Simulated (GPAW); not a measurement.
# Calculated records

Some values are withheld and marked by numbers in brackets.

1T-NiO2 monolayer in an electric field. The cell holds 3 atoms: 2 O and 1 Ni. Cell: a = 2.799 Å, b = 2.799 Å, c = 15.937 Å, α = 90.0°, β = 90.0°, γ = 120.0°. Vacuum lies along c. The calculation used GPAW, PAW setups; slab in vacuum (and 2 further levels or steps) in GPAW 26.7.0, with mode pw, cutoff 500 eV, PBE, k mesh (12, 12), fermi-dirac smearing, smearing width 0.05 eV, nbands 160, dipole on, probe 4.8 Å, vac 7 Å in one of its runs. The work function, upper and lower face (Fermi level placed in the gap by the smearing) is 7.465 and 7.474 eV. The ionisation energy from the upper face (highest filled level on the mesh) is 8.16 eV. The electron affinity from the upper face (lowest empty Kohn-Sham level on the mesh) is 6.80 eV, the dipole along the normal is 3.9e-4 e Å, near the numerical noise and the induced dipole per field is [1]. The out-of-plane polarisability per area, α/(ε0 A) is 3.10 Å. It took 9 runs, 11 min in all on 1 thread of Arm Neoverse V2, shared host (the runs of this entry). This run has no spin polarisation, although Ni can carry a moment. The runs had no spin polarisation, so a magnetic state, which thin layers of d-metal atoms can have, wasn't tested. The layer's cell and atoms come from the relaxation; spin-orbit coupling and temperature are left out.

puckered GeS monolayer in an electric field. The cell holds 4 atoms: 2 Ge and 2 S. Cell: a = 4.426 Å, b = 3.666 Å, c = 16.560 Å, α = 90.0°, β = 90.0°, γ = 90.0°. Vacuum lies along c. The calculation used GPAW, PAW setups; slab in vacuum (and 2 further levels or steps) in GPAW 26.7.0, with mode pw, cutoff 400 eV, PBE, k mesh (6, 8), fermi-dirac smearing, smearing width 0.05 eV, nbands 200, dipole on, probe 4.8 Å, vac 7 Å in one of its runs. The work function, both faces (Fermi level placed in the gap by the smearing) is 4.20 eV, the ionisation energy from the upper face (highest filled level on the mesh) is 5.09 eV and the electron affinity from the upper face (lowest empty Kohn-Sham level on the mesh) is 3.33 eV. The dipole along the normal is 0.0010 e Å, near the numerical noise. The induced dipole per field is [2] and the out-of-plane polarisability per area, α/(ε0 A) is 4.86 Å. It took 9 runs, 10 min in all on 1 thread of Arm Neoverse V2, shared host (the runs of this entry). The layer's cell and atoms come from the relaxation; spin-orbit coupling and temperature are left out.

Fill in the bracketed values.

[1] induced dipole per field (1T-NiO2 monolayer): 0.116 e Å per V/Å. The field induces 0.116 e Å per V/Å, a polarisable thickness α/(ε0 A) of 3.10 Å beside 1.94 Å between the outermost nuclei. A perfect conductor would give the distance between its two image planes; a dielectric of thickness t gives t(1 - 1/ε).
[2] induced dipole per field (puckered GeS monolayer): 0.435 e Å per V/Å. The field induces 0.435 e Å per V/Å, a polarisable thickness α/(ε0 A) of 4.86 Å beside 2.56 Å between the outermost nuclei. A perfect conductor would give the distance between its two image planes; a dielectric of thickness t gives t(1 - 1/ε).

[Hosts, paths, dates, database ids (printed as entryN), source tags and the programs' standing remarks are cut or masked in the printed files.]
